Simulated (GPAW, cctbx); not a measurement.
# Bonding in ZnSe as X-rays see it

Question: by how much does bonding change the X-ray structure factors of ZnSe, how firmly does DFT give the change, and what does a routine refinement make of it?

The structure was built from the zinc-blende structure type, with a starting volume within about 10 % of a database entry's, and then relaxed; it need not be the stable form. All numbers below are calculated.

## 1. Find the equilibrium geometry

The density hangs on the geometry, so cell and atoms are relaxed first, with the symmetry held. The cutoff is set higher than for the density because stress converges slowly with plane waves.

Settings: GPAW 26.7.0, PBE, 570 eV, 4×4×4 k-points, Fermi–Dirac width 0.05 eV, BFGS to 0.03 eV/Å.

```text
cell
1.0
     0.000000000    2.826004708    2.826004708
     2.826004708    0.000000000    2.826004708
     2.826004708    2.826004708    0.000000000
Zn Se
1 1
Direct
0.000000000 0.000000000 0.000000000
0.750000000 0.750000000 0.750000000
```

```console
$ OMP_NUM_THREADS=1 mpirun -n 4 gpaw python run.py > gpaw.log
```

```text
BFGS:    0       -6.027878        0.419409
BFGS:    1       -6.034772        0.335577
BFGS:    2       -6.047662        0.017006
cell  4.0569 4.0569 4.0569  60.00 60.00 60.00
volume 47.215 A^3, largest force 0.000 eV/A, largest stress 0.12 GPa
```

After 2 steps the volume has changed by +4.6 % and the energy by -0.020 eV; the largest stress left is 0.12 GPa. It took 6.1 s on 4 cores of Arm Neoverse V2 (shared host), peak memory 0.69 GiB.

Relaxed structure: F-43m (no. 216), a = 5.7374 Å, b = 5.7374 Å, c = 5.7374 Å, α = 90.00°, β = 90.00°, γ = 90.00°.

| atom | mult. | x | y | z |
| --- | --- | --- | --- | --- |
| Se1 | 4 | 1/4 | 3/4 | 3/4 |
| Zn1 | 4 | 0 | 0 | 0 |

## 2. Density and charge transfer

X-rays see the whole electron density, so the PAW density is rebuilt with its core regions. Subtracting spherical free atoms from the same code cancels the cores and leaves the deformation density Δρ, the part due to bonding.

Settings: PBE, 450 eV, 6×6×6 k-points, Fermi–Dirac width 0.05 eV; primitive cell of 2 atoms.

```console
$ OMP_NUM_THREADS=1 mpirun -n 4 gpaw python run.py > gpaw.log
```

```text
|iter:   1|       0s |   -6.327768 | +0.28 |       |
|iter:   2|       0s |   -6.274710 | -1.30 | -1.24 |
|iter:   3|       0s |   -6.089944 | -1.37 | -1.28 |
...
|iter:   7|       1s |   -6.088217c| -4.51 | -3.44 |
|iter:   8|       1s |   -6.088222c| -5.61 | -3.83 |
|iter:   9|       1s |   -6.088222c| -7.55c| -4.92c|
```

```text
grid (40, 40, 40)  electrons 64.000  moved by bonding 0.399 e
deformation density beyond 0.5 A of the nuclei: max 0.109, min -0.073 e/A^3
atom        x       y       z   Voronoi charge  moment
Se1    0.2500  0.2500  0.2500     -0.238       0.00
Zn2    0.0000  0.0000  0.0000      0.238       0.00
mean inner potential of superposed free atoms 13.242 V
total magnetic moment 0.000 muB
```

Deformation density in a plane through the shortest contact of the Se atom at the origin, in 0.01 e/Å³ (clipped at ±99); x from -1.6 to 4.1 Å, y from 2.4 down to -2.4 Å:

```text
 -5   .   .   .  -4  -3  -2  -1  -1  -1  -1  -1  -1  -1  -1  -1
 -4  -4   .  -2  -5  -2  -1  -1  -1  -1  -1  -1  -1  -1  -1  -1
 -2  -6  -6  -4   0   1   0   0  -1  -1  -1  -1  -1   0  -1  -1
 -1   0   4   8   8   4   1   1  -1  -2  -3  -2  -1  -1  -1  -1
  0   2   6   9   7   3   2   3   1  -3  -5  -5  -5  -2  -1  -1
  0   0   1   0   .  -2   3   7   3  -5  -3   .  -5  -5  -2  -1
 -1  -1  -2  -2   .   .   4  11   4  -7   .   .  -3  -5  -3  -1
  0   0   0  -2   .  -2   3   7   3  -6  -4   .  -5  -4  -2  -1
  0   0   2   2  -1  -2   0   2   1  -3  -5  -5  -1   2   1   0
  0   0   1   1   0  -1   0   0   0  -1   1   6   9   8   3   1
 -1  -1   0   0   0  -1  -1  -1   0   0   2   6   8   4   1   3
 -1  -1  -1  -1  -1  -1  -1  -1  -1   0   0   0  -2   .  -2   6
 -1  -1  -1  -1  -1  -1  -1  -1  -1  -1  -1  -3   .   .   .   7
```

Atoms in or within 0.15 Å of the plane: Se (3.3, -2.3), Se (0.0, 0.0), Zn (2.5, 0.0), Zn (-0.8, 2.3) Å. Dots mark points within about 0.45 Å of a nucleus; large values next to them are atomic features.

Se gains most (-0.24 e) and Zn loses most (+0.24 e), as electronegativity suggests. Such charges fall far short of formal ones, since overlapping free atoms already put density on their neighbours. Along the shortest contact from the Se atom at the map's origin, Se–Zn at 2.48 Å, Δρ is +0.09 e/Å³ at the midpoint and highest, +0.11, 0.99 Å from Se (points within 0.5 Å of a nucleus left out): a bond charge, the mark of covalency, pulled towards Se. Point values carry grid noise of about 0.01 e/Å³. The run needed 9 iterations, 3.8 s.

## 3. Structure factors

The Fourier components of Δρ, added to those of the free atoms, give the static X-ray structure factors; the Mott–Bethe relation turns them into the Fourier components V of the potential that fast electrons feel.

```text
static structure factors of the conventional cell: F in electrons, V (Mott-Bethe) in volts
   h  k  l      d  |F| table  |F| free   |F| DFT   change   |V| free  |V| DFT  change %
   1  1  1  3.3125   156.391   156.412   156.717    0.306     6.654    6.567     -1.3
   0  2  0  2.8687    11.390    11.624    12.250    0.626     0.874    0.749    -14.3
   0  2  2  2.0285   190.974   190.452   190.113   -0.339     6.546    6.580      0.5
   1  3  1  1.7299   126.825   126.370   125.970   -0.400     3.995    4.024      0.7
   2  2  2  1.6562    10.297    10.715    10.488   -0.227     0.352    0.371      5.4
   0  4  0  1.4343   163.483   162.867   162.720   -0.147     4.650    4.658      0.2
   1  3  3  1.3162   110.426   110.066   110.262    0.195     2.999    2.991     -0.3
   0  4  2  1.2829    11.495    11.646    11.464   -0.182     0.174    0.181      4.2
   2  4  2  1.1711   144.702   144.320   144.488    0.168     3.717    3.712     -0.2
   3  3  3  1.1042    98.612    98.386    98.491    0.106     2.458    2.454     -0.1
   1  5  1  1.1042    98.612    98.386    98.456    0.071     2.458    2.455     -0.1
   0  4  4  1.0142   130.388   130.131   130.287    0.156     3.142    3.138     -0.1
   1  5  3  0.9698    89.399    89.229    89.325    0.097     2.106    2.104     -0.1
   2  4  4  0.9562    12.494    12.375    12.355   -0.020     0.080    0.081      0.6
```

The largest X-ray change is +0.63 e on 020, 5.4 % of |F|. For electrons V goes as (Z − F)/g², so a change of F counts against Z − F, which is small at low angle and wherever the atoms' terms cancel: |V| of 020 moves by -14.3 % (0.87 to 0.75 V) against +5.4 % in |F|. The last three rows change by 0.16 e or less, against 0.63 e at the top: the effect is concentrated at low angle. The tabulated Hartree–Fock atoms differ from the free DFT atoms by up to 0.62 e, so the choice of reference atom matters too.

## 4. Which functional?

The same geometry is run with other functionals, to see whether the bonding signal is larger than the spread between approximations. Free atoms are LDA for LDA and PBE otherwise, meta-GGAs and hybrids keep PBE cores; hybrids take a coarser mesh, so PBE is repeated on it.

```
                 run  ΔF 020 (e)  ΔF 131 (e)  ΔF 022 (e)  q(Se) (e)  moved (e)   time
                 PBE      +0.626      -0.400      -0.339     -0.238      0.399  3.8 s
                 LDA      +0.592      -0.402      -0.343     -0.217      0.373  3.6 s
              revPBE      +0.635      -0.397      -0.338     -0.249      0.418  3.9 s
              r2SCAN      +0.642      -0.364      -0.255     -0.276      0.449  6.2 s
         HSE06 3×3×3      +0.652      -0.376      -0.259     -0.295      0.480   49 s
           PBE 3×3×3      +0.701      -0.415      -0.344     -0.266      0.439  3.2 s
          PBE 300 eV      +0.635      -0.406      -0.352     -0.237      0.405  3.4 s
          PBE 650 eV      +0.625      -0.400      -0.338     -0.238      0.400  4.4 s
           PBE 3×3×3      +0.701      -0.415      -0.344     -0.266      0.439  3.1 s
PBE 150 eV (unsound)      +0.641      -0.518      -0.451     -0.235      0.386  2.7 s
```

At the base's settings ΔF(020) spans +0.592 to +0.642 e, a spread of 8 % of the PBE value; over the three listed reflections the spread is at most 26 %, so the sign holds and the size hangs on the functional. Like for like on the coarse mesh, ΔF(020) goes from +0.701 e (PBE) to +0.652 e (HSE06), at 15 times the time; the mesh alone moves PBE by +0.075 e. The run marked unsound (cutoff far too low) misses ΔF(020) by 0.015 e. The hybrid runs use crystal symmetry and a single coarse mesh, with no separate check of either. Times are from shared hosts.

## 5. Refining ordinary atoms against data with bonding

Routine crystallography fits spherical atoms. To see the bias, intensities are simulated from tabulated atoms plus the DFT change ΔF, so that bonding alone can misfit (1590 reflections of the full sphere, merged to the counts below, to 0.5 Å, 1.5 % proportional noise plus counting noise, assumed isotropic U as listed, Δρ smeared by the mean U) and refined with cctbx over different ranges.

```csv
range,data,R1,GooF,U Se1 (true 0.0089),U Zn1 (true 0.0093),largest shift (Å),"Δρ max, min (e/Å³)"
all data,107,0.0032,1.11,0.0089,0.0093,0.0000,"0.08, -0.15"
"low resolution, d > 0.84",29,0.0026,1.19,0.0088,0.0092,0.0000,"0.05, -0.14"
"high order, d < 0.75",69,0.0035,1.09,0.0089,0.0093,0.0000,"0.08, -0.09"
"occupancies free, d > 0.7",45,0.0026,1.07,0.0088,0.0093,0.0000,"0.05, -0.15"
```

With all data GooF is 1.11, so at this noise the bonding hardly shows; the top residual peak, near noise level, lies 2.00 Å from Se and 2.10 Å from Zn. No U is off by more than 3 s.u. at low resolution. Symmetry fixes every coordinate, so the shifts are zero by construction. With Se1 held at 1 and the scale free, the other occupancies refine to Zn1 1.001(0.001), within three s.u. of full.

## 6. Answer

Bonding moves 0.40 e in the primitive cell of ZnSe and changes the structure factors of the conventional cell in the table above by at most 0.63 e (020, 5.4 %). The shortest bond, Se–Zn, has Δρ = +0.09 e/Å³ at its midpoint, a covalent bond charge. At the base's settings ΔF(020) spans +0.592 to +0.642 e, a spread of 8 % of the PBE value; over the three listed reflections the spread is at most 26 %, so the sign holds and the size hangs on the functional. With all data GooF is 1.11, so at this noise the bonding hardly shows. Limits: static density, frozen cores, no spin–orbit coupling.

[Outputs are excerpts: Python notices, other lines and further rows are left out; steps that failed or that the build refused (PBEsol, TPSS) are not shown.]

[Logs are printed without paths, hosts, clocks, repeated set-up lines and the standing remarks that a program may print on its own settings, such as how far it seeks lower states.]
